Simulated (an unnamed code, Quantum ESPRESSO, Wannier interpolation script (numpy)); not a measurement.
# free-standing square Mo monolayer, spacing 2.603 A: intrinsic spin Hall effect

Aim: the intrinsic spin Hall conductivity of free-standing square Mo monolayer, spacing 2.603 A and its change with filling.

Program: the unnamed code. Level of theory: PBE, plane waves, spinors with spin–orbit coupling; Wannier interpolation. Results are calculated unless marked as measured.

## (1) Set-up

The cell holds 1 atom: 1 Mo. Its edges and angles: a = 2.603 Å, b = 2.603 Å, c = 14.000 Å, α = 90.0°, β = 90.0°, γ = 90.0°. model lattice. Vacuum lies along c.

 

## (2) The state with spin–orbit coupling

Anomalous and spin Hall currents need spin–orbit coupling here, so the states are spinors from the start. The run fixes the density and the energy scale for the windows of the Wannier step. With the coupling on, the direction of the moments lowers the symmetry and decides which components may be finite. A path through the zone is solved too, as a test for the model.

Starting order: parallel moments, majority spin along (0.00, 0.00, 1.00).

Input file input.yaml:

```yaml
crystal:
  lattice:
    - [2.603, 0.0, 0.0]
    - [0.0, 2.603, 0.0]
    - [0.0, 0.0, 14.0]
  atoms:
    - { symbol: Mo, position: [0.0, 0.0, 0.5], spin: 1.0, spin_axis: [0.0, 0.0, 1.0] }
kpoints:
  mp_grid: { grid: [8, 8, 1] }
  band_path:
    path: [[0.0, 0.0, 0.0], [0.0, 0.5, 0.0], [0.5, 0.5, 0.0], [0.0, 0.0, 0.0]]
    npoints: 15
scf:
  occupations: { method: fermi_dirac, width: 0.05 }
  n_extra_bands: 14
  max_iter: 120
hamiltonian:
  xc: pbe
  pseudopotentials: { kind: nc_fr }
magnetization:
  noncollinear: true
  spin_orbit: true
basis:
  ecutwfc: 870.0
output:
  write_bands: true
  eigenvalues: true
checkpoint:
  write: ck
```

Started as:

```bash
$ dft run input.yaml --threads 2 --pin off --max-ram 6144MiB --backend cpu --events-out ev --progress --plain --runs-dir out
```

Numbers of over 12 decimals in the logs are rounded to 6 here.

What it wrote:

```text
Warning: basis.ecutwfc = 870 eV is below the records' recommended 1088.45545 eV, and the density's cutoff is lower with it unless basis.ecutrho_ratio is high enough to keep the records' density cutoff: compare with a run at a higher cutoff
scf.n_extra_bands = 14 over 14 filled bands (N_el = 14.0): the run solves 28 bands
Engine: dft, aarch64-unknown-linux-gnu
Pseudopotentials: kind: nc_fr
Pseudopotential: Mo, nc_fr, valence charge 14, recommended cutoff 1088.45545 eV (normal), Mo.nc_fr.paw (PseudoDojo's, or run here from an input of PseudoDojo's: the run reads no file of this project's for it)
Functional definition: PBE
  parameter kappa = 0.804
  parameter beta = 0.066725
  exchange = pbe_x(kappa = kappa, mu = beta*pi^2/3)
  correlation = pbe_c(beta = beta)
Crystal: 1 atoms, lattice volume = 94.859 Å³
Basis set: ecut = 870 eV, 5523 PW (Γ)
Bands: 28, of which v1, the nominal top of the filled ones, is band 14 counted from 1 (13 counted from 0)
Symmetry: 8 space group operations + 8 with time reversal
Magnetic group: BNS 123.345 (UNI 1005), of the structure as read, at distance tolerance 4.6e-5 Å
k-points: 15 of 64 (time reversal used)
Projection manifold: j_resolved (fully-relativistic pseudo-atomic orbitals)
Non-local potential: Mo, projectors of the file, l = 0: 2, l = 1: 4, l = 2: 4
Initial density: superposition of atomic densities (neutral atoms: chi_scale 0, normalization atom)
Starting moments: Σ|m| = 1 μB on 1 of 1 site
Initial wavefunctions: pseudopotential atomic-orbital guess
Functional: x = pbe(κ = 0.804, μ = 0.219515), c = pbe(β = 0.066725)
SCF iter   1: F=—  HF=-1909.749936 eV  |F-HF|=—  |Δ(HF+E_count)|=         —  Δρ=3.63e-2  dr2=1.35e0  dr2_m=2.48e-1  ethr=3.10e-3  |M|=4.15e-1 ∫|m|=4.16e-1 μB  |m|>n=1.3e-1 m-floor=1.3e-1 τ_xc=0.0e0 mc-row=1.3e-1  β_m=0.30  ⟨swp⟩=9.5  Hψ=3010  notcnv=0  defer=36
preconditioner: auto → none  [metal: Δε(μ)=0.085 eV  Ē_g=7.473 eV  σ=0.050 eV  W_gap=0.39  n_scr=8 (ndim 8)  ℏωp=9.3 eV  f_vac=0.643  D(μ)=2.31/eV (n_scr^D=8)  sad-step TF]
SCF iter   2: F=—  HF=-1909.550079 eV  |F-HF|=—  |Δ(HF+E_count)|=   2.00e-1  Δρ=2.59e-2  dr2=6.27e-1  dr2_m=1.46e-1  ethr=3.10e-3  |M|=3.33e-1 ∫|m|=3.35e-1 μB  |m|>n=3.4e-3 m-floor=3.5e-3 τ_xc=3.3e-4 mc-row=3.5e-3 uncertified=24  β_m=0.30  ⟨swp⟩=2.8  Hψ=706  notcnv=0  defer=62
SCF iter   3: F=—  HF=-1909.385015 eV  |F-HF|=—  |Δ(HF+E_count)|=   1.65e-1  Δρ=2.00e-2  dr2=2.22e-2  dr2_m=8.67e-2  ethr=3.10e-3  |M|=2.66e-1 ∫|m|=2.69e-1 μB  |m|>n=0.0e0 m-floor=0.0e0 τ_xc=7.6e-4 mc-row=0.0e0 uncertified=3646  β_m=0.30  ⟨swp⟩=3.4  Hψ=642  notcnv=0  defer=62
SCF iter   4: F=—  HF=-1909.398829 eV  |F-HF|=—  |Δ(HF+E_count)|=   1.38e-2  Δρ=1.59e-2  dr2=5.83e-3  dr2_m=5.52e-2  ethr=1.59e-4  |M|=2.14e-1 ∫|m|=2.17e-1 μB  |m|>n=0.0e0 m-floor=0.0e0 τ_xc=6.5e-4 mc-row=0.0e0 uncertified=5150  β_m=0.30  ⟨swp⟩=2.3  Hψ=642  notcnv=0  defer=100
SCF iter   5: F=—  HF=-1909.409854 eV  |F-HF|=—  |Δ(HF+E_count)|=   1.10e-2  Δρ=1.26e-2  dr2=5.08e-4  dr2_m=3.45e-2  ethr=4.16e-5  |M|=1.72e-1 ∫|m|=1.75e-1 μB  |m|>n=0.0e0 m-floor=0.0e0 τ_xc=5.0e-4 mc-row=0.0e0 uncertified=6156  β_m=0.30  ⟨swp⟩=2.0  Hψ=472  notcnv=0  defer=100
SCF iter   6: F=—  HF=-1909.416915 eV  |F-HF|=—  |Δ(HF+E_count)|=   7.06e-3  Δρ=9.86e-3  dr2=1.81e-4  dr2_m=2.11e-2  ethr=3.63e-6  |M|=1.41e-1 ∫|m|=1.44e-1 μB  |m|>n=4.1e-5 m-floor=4.1e-5 τ_xc=4.6e-4 mc-row=4.1e-5 uncertified=5832  β_m=0.30  ⟨swp⟩=2.9  Hψ=604  notcnv=0  defer=100
SCF iter   7: F=—  HF=-1909.421390 eV  |F-HF|=—  |Δ(HF+E_count)|=   4.48e-3  Δρ=7.55e-3  dr2=3.33e-5  dr2_m=1.24e-2  ethr=1.30e-6  |M|=1.21e-1 ∫|m|=1.24e-1 μB  |m|>n=0.0e0 m-floor=0.0e0 τ_xc=3.8e-4 mc-row=0.0e0 uncertified=6732  β_m=0.30  ⟨swp⟩=2.6  Hψ=546  notcnv=0  defer=100
SCF iter   8: F=—  HF=-1909.423962 eV  |F-HF|=—  |Δ(HF+E_count)|=   2.57e-3  Δρ=5.85e-3  dr2=1.50e-5  dr2_m=7.44e-3  ethr=2.38e-7  |M|=1.04e-1 ∫|m|=1.07e-1 μB  |m|>n=0.0e0 m-floor=2.0e-5 τ_xc=3.6e-4 mc-row=2.0e-5 uncertified=5552  β_m=0.30  ⟨swp⟩=2.8  Hψ=602  notcnv=0  defer=100
Mixer restart at iter 8: flushing history
spin-set hold released at iteration 8 (site moments contracting): the magnetisation degrees of freedom join the quasi-Newton model from the next iteration; the mixer history was flushed
SCF iter   9: F=—  HF=-1909.425656 eV  |F-HF|=—  |Δ(HF+E_count)|=   1.69e-3  Δρ=4.51e-3  dr2=1.94e-5  dr2_m=4.43e-3  ethr=1.07e-7  |M|=9.06e-2 ∫|m|=9.36e-2 μB  |m|>n=0.0e0 m-floor=0.0e0 τ_xc=3.1e-4 mc-row=0.0e0 uncertified=4424  β_m=0.64  ⟨swp⟩=3.3  Hψ=661  notcnv=0  defer=100
SCF iter  10: F=—  HF=-1909.428572 eV  |F-HF|=—  |Δ(HF+E_count)|=   2.92e-3  Δρ=5.47e-4  dr2=4.59e-6  dr2_m=6.65e-5  ethr=1.07e-7  |M|=4.13e-2 ∫|m|=4.40e-2 μB  |m|>n=0.0e0 m-floor=0.0e0 τ_xc=1.6e-4 mc-row=0.0e0 uncertified=420  β_m=0.82  ⟨swp⟩=3.6  Hψ=761  notcnv=0  defer=100
SCF iter  11: F=—  HF=-1909.428763 eV  |F-HF|=—  |Δ(HF+E_count)|=   1.91e-4  Δρ=3.72e-4  dr2=4.42e-6  dr2_m=3.07e-5  ethr=3.28e-8  |M|=3.00e-2 ∫|m|=3.23e-2 μB  |m|>n=0.0e0 m-floor=0.0e0 τ_xc=1.5e-4 mc-row=0.0e0  β_m=0.91  ⟨swp⟩=3.1  Hψ=923  notcnv=0  defer=100
SCF iter  12: F=—  HF=-1909.428911 eV  |F-HF|=—  |Δ(HF+E_count)|=   1.48e-4  Δρ=1.63e-4  dr2=9.33e-6  dr2_m=6.53e-6  ethr=3.15e-8  |M|=1.30e-2 ∫|m|=1.49e-2 μB  |m|>n=0.0e0 m-floor=0.0e0 τ_xc=8.4e-5 mc-row=0.0e0  β_m=0.87  ⟨swp⟩=3.3  Hψ=729  notcnv=0  defer=100
SCF iter  13: F=—  HF=-1909.428936 eV  |F-HF|=—  |Δ(HF+E_count)|=   2.51e-5  Δρ=8.53e-5  dr2=6.51e-6  dr2_m=2.26e-6  ethr=3.15e-8  |M|=5.57e-3 ∫|m|=7.11e-3 μB  |m|>n=0.0e0 m-floor=0.0e0 τ_xc=3.5e-5 mc-row=0.0e0  β_m=0.86  ⟨swp⟩=3.8  Hψ=698  notcnv=0  defer=100
SCF iter  14: F=—  HF=-1909.428940 eV  |F-HF|=—  |Δ(HF+E_count)|=   4.59e-6  Δρ=4.80e-5  dr2=2.51e-6  dr2_m=9.10e-7  ethr=3.15e-8  |M|=2.95e-3 ∫|m|=4.09e-3 μB  |m|>n=0.0e0 m-floor=0.0e0 τ_xc=1.9e-5 mc-row=0.0e0  β_m=0.85  ⟨swp⟩=2.4  Hψ=573  notcnv=0  defer=100
SCF iter  15: F=—  HF=-1909.428943 eV  |F-HF|=—  |Δ(HF+E_count)|=   2.19e-6  Δρ=1.90e-5  dr2=3.75e-7  dr2_m=1.63e-7  ethr=1.80e-8  |M|=6.27e-4 ∫|m|=1.25e-3 μB  |m|>n=0.0e0 m-floor=0.0e0 τ_xc=6.8e-6 mc-row=0.0e0  β_m=0.90  ⟨swp⟩=2.1  Hψ=510  notcnv=0  defer=100
SCF iter  16: F=—  HF=-1909.428943 eV  |F-HF|=—  |Δ(HF+E_count)|=   2.57e-7  Δρ=6.39e-6  dr2=2.58e-8  dr2_m=2.29e-8  ethr=7.14e-10  |M|=2.51e-4 ∫|m|=3.65e-4 μB  |m|>n=0.0e0 m-floor=0.0e0 τ_xc=2.1e-6 mc-row=0.0e0  β_m=0.95  ⟨swp⟩=12.3  Hψ=2956  notcnv=0
SCF iter  17: F=—  HF=-1909.428943 eV  |F-HF|=—  |Δ(HF+E_count)|=   4.51e-8  Δρ=1.28e-6  dr2=8.44e-10  dr2_m=7.15e-10  ethr=1.85e-10  |M|=3.99e-5 ∫|m|=8.56e-5 μB  |m|>n=0.0e0 m-floor=0.0e0 τ_xc=8.5e-8 mc-row=0.0e0  β_m=0.97  ⟨swp⟩=4.7  Hψ=1206  notcnv=0
SCF iter  18: F=—  HF=-1909.428943 eV  |F-HF|=—  |Δ(HF+E_count)|=   1.89e-9  Δρ=2.66e-7  dr2=2.19e-12  dr2_m=3.87e-11  ethr=6.03e-12  |M|=2.06e-5 ∫|m|=2.68e-5 μB  |m|>n=0.0e0 m-floor=0.0e0 τ_xc=1.1e-8 mc-row=0.0e0  β_m=0.99  ⟨swp⟩=4.9  Hψ=1252  notcnv=0
SCF iter  19: F=-1909.428943 eV  HF=-1909.428943 eV  |F-HF|=9.09e-13  |Δ(HF+E_count)|=  1.62e-10  Δρ=3.73e-8  dr2=3.82e-13  dr2_m=7.22e-13  ethr=1.00e-12  |M|=2.21e-6 ∫|m|=2.64e-6 μB  |m|>n=0.0e0 m-floor=0.0e0 τ_xc=4.8e-10 mc-row=0.0e0  ⟨swp⟩=3.9  Hψ=1127  notcnv=0
WARN: the starting moments were not kept: the SCF closed with an absolute magnetisation of 2.6e-6 μB, where they sum to 1 μB in size (1 site). That is at most 0.1 of that sum. Measured as dr2_m measures the in/out step, that magnetisation stands 1.6e-12 eV from none, at or under the dr2_threshold of 1.0e-7 eV: it is no larger than a step whose dr2_m would equal this threshold. The system may hold no moment; this SCF  [...]
SCF 1 converged in 19 iterations: F = -1909.428943 eV  dr2 = 3.82e-13
NSCF: frozen V_eff on 46 k-points
SCF converged after 19 iterations
Magnetization: |M| = 0.0000 μB,  M = (-0.0000, -0.0000, +0.0000) μB
Absolute magnetization: 0.0000 μB (∫|m|)
  site 0: m = (-0.0000, -0.0000, +0.0000) μB, |m| = 0.0000 μB  (R = 1.07 Å)
Free energy (F): -1909.428943 eV
Harris-Foulkes:  -1909.428943 eV  (|F-HF|=9.09e-13)
Internal energy: -1909.416157 eV  (E = F + TS)
E sigma→0 (E₀):  -1909.422550 eV
Entropy (-TS):   -0.012786 eV (-12.786 meV/atom)
Fermi energy:    -0.507766 eV
--- Per-component energies (eV) ---
  E_band       = -348.819476
  E_kinetic    = 605.266864
  E_local      = -5916.586112  (includes V_loc(G=0)·N_el)
  E_nonlocal   = 231.677000
  E_hartree    = 2508.898272
  E_xc         = -277.637779
  E_vxc        = -286.973741  (∫ρ·V_xc dr)
  E_ewald      = 938.965598
  E_smearing   = -0.012786  (= −TS)
  E_closure    = -0.000000  (closes the sum)
  Σ components = -1909.428943   (vs F -1909.428943, Δ=0.00e0)
--- Band table (eV; the first three rows and the last of 15) ---
  k-point 0: bands = [... 10 lower, -3.9949, -3.9949, -1.9732, -1.9732, 0.2671, 0.2671, 1.7573, 1.7573, ... 10 higher]
  k-point 1: bands = [... 10 lower, -3.4792, -3.4792, -1.7518, -1.7518, -0.3993, -0.3993, 1.8740, 1.8740, ... 10 higher]
  k-point 2: bands = [... 10 lower, -1.6978, -1.6978, -1.6678, -1.6678, -1.0513, -1.0513, 1.9277, 1.9277, ... 10 higher]
  k-point 14: bands = [... 10 lower, -1.7964, -1.7964, -1.7139, -1.7139, 1.1834, 1.1834, 5.7594, 5.7594, ... 10 higher]
```

Run time: 35 s. Hardware: 2 threads of Arm Neoverse V2, shared host; peak memory 0.66 GiB; 69 s of CPU time.

Reading the cycles: dr2 is the Hartree energy of the density residual (eV), the measure of convergence; HF is the Harris–Foulkes estimate of the energy, which meets the free energy F at convergence.

Read from the output:

| Property | Result |
| --- | --- |
| Fermi energy | -0.5078 eV |
| magnetization | 0 μB |

The spin moment about the atom, smooth weight 0.5 Å wide vanishes on all atoms.

The moments are lost.

The cutoff lies under the one recommended for these potentials, to save time; total energies need not be converged at it.

## (3) The Wannier set

The dense sums are done on a tight-binding model made from this coarse mesh. The frozen window covers the Fermi energy, where the model has to be best; the outer window reaches high to give the trial orbitals states to project on.

Trial orbitals: Mo 5s, Mo 5p and Mo 4d (18 spinor functions). The windows are counted from the Fermi energy of the run before: outer to 38.0 eV above it, frozen to 3.0 eV.

input.yaml, the sections that differ from step 2:

```yaml
kpoints:
  mp_grid: { grid: [8, 8, 1] }
checkpoint:
  read: ck
  post_process_only: true
output:
  wannier:
    kmesh: [5, 5, 1]
    projections:
      - { species: Mo, l: s, shell: 5 }
      - { species: Mo, l: p, shell: 5 }
      - { species: Mo, l: d, shell: 4 }
    seedname: w
    disentanglement:
      window: [-5.16, 37.49]
      frozen_window: [-5.16, 2.49]
      conv_tol: 1.0e-07
      mix: 1.0
    minimise: true
    conv_tol: 1.0e-05
    max_iter: 1500
    write_tb: true
# crystal, scf, hamiltonian, magnetization, basis: as in step 2
```

What it wrote:

```text
[...]
Mo: the file doesn't list 5p, so it is added from the neutral free atom
[...]
Crystal: 1 atoms, lattice volume = 94.859 Å³
Basis set: ecut = 870 eV, 5523 PW (Γ)
Bands: 28, of which v1, the nominal top of the filled ones, is band 14 counted from 1 (13 counted from 0)
Symmetry: 8 space group operations + 8 with time reversal
[...]
k-points: 15 of 64 (time reversal used)
Projection manifold: j_resolved (fully-relativistic pseudo-atomic orbitals)
[...]
Stability of the state it starts from, as read at its close in the noncollinear treatment: not read negative (Ritz values of 1 − χ₀K, real part plus size of imaginary part, from 0.22 to 0.25, by its mixing steps under the symmetry group of the SCF that read it)
Starting moments: Σ|m| = 1 μB on 1 of 1 site; this step starts from the density that it was given
[...]
NSCF: frozen V_eff on 15 k-points
SCF 1: post-processed at a frozen density
[...]
the Wannier pass solved 9 of the 25 points of its mesh, and has the states at the others by symmetry: states obtained by the crystal's operations at points that were solved too leave a residual of 1.96e-13 eV (read by the count's bands and the next), within 1.11e-5 eV
[...]
post-processed at a frozen density (a non-self-consistent diagonalisation pass)
Frozen density: held to its close (this run's Kohn–Sham map moves it by 1.037 times the closing residual that it is held to, a close tighter than 2.5e-8 e/Å³ being held as that figure; up to 4 times is held)
Magnetization: |M| = 0.0000 μB,  M = (-0.0000, +0.0000, +0.0000) μB
Absolute magnetization: 0.0000 μB (∫|m|)
  site 0: m = (-0.0000, -0.0000, +0.0000) μB, |m| = 0.0000 μB  (R = 1.07 Å)
Free energy (F): -1909.428943 eV
[...]
Internal energy: -1909.416157 eV  (E = F + TS)
E sigma→0 (E₀):  -1909.422550 eV
Entropy (-TS):   -0.012786 eV (-12.786 meV/atom)
Fermi energy:    -0.507766 eV
[...]
--- Band table (eV; the first three rows and the last of 15) ---
  k-point 0: bands = [... 10 lower, -3.9949, -3.9949, -1.9732, -1.9732, 0.2671, 0.2671, 1.7573, 1.7573, ... 10 higher]
  k-point 1: bands = [... 10 lower, -3.4792, -3.4792, -1.7518, -1.7518, -0.3993, -0.3993, 1.8740, 1.8740, ... 10 higher]
  k-point 2: bands = [... 10 lower, -1.6978, -1.6978, -1.6678, -1.6678, -1.0513, -1.0513, 1.9277, 1.9277, ... 10 higher]
  k-point 14: bands = [... 10 lower, -1.7964, -1.7964, -1.7139, -1.7139, 1.1834, 1.1834, 5.7594, 5.7594, ... 10 higher]
Wannier search: line search 1 of at most 1500: gauge-dependent spread (as the search counts it) 39.8716914 Å², largest recent change 1.1e1 Å² and fall left 4.5e0 Å² against conv_tol 1.0e-5 Å², 0 stops escaped
WARN: <dir> by an estimate from the overlaps, the levels of the selected subspace lie 0.022 eV from the frozen bands on average, midway between mesh points. Up to 0.02 eV counts as a good interpolation. More projections, another frozen window or a finer output.wannier.kmesh can bring them closer
```

Elapsed: 2.4 min, on 2 threads; peak memory 0.95 GiB; 4.7 min of CPU time.

This step gave:

```yaml
gauge_invariant_spread: 18.59 Å²
total_spread: 24.19 Å²
line_searches_of_the_spread: 58
subspace_iterations: 123
mean_miss_of_frozen_states_between_mesh_points: 0.02166 eV
```

(Part 1 of 2 ends here.)

[Logs and program files are shortened in this print: banners, set-up blocks, solver, clock and traceback lines can be left out without a mark of their own.]

[Logs are printed without paths, hosts, clocks, repeated set-up lines and the standing remarks that a program may print on its own settings, such as how far it seeks lower states.]

[Hosts, paths, dates, database ids (printed as entryN), source tags and the programs' standing remarks are cut or masked in the printed files.]

[Where a cell is said to come from a database of computed structures, the database is the Materials Project.]

[Lattice constants of own cells that a recipe calls measured were typed without a cited source.]

[This study's Quantum ESPRESSO runs used version 7.5.]
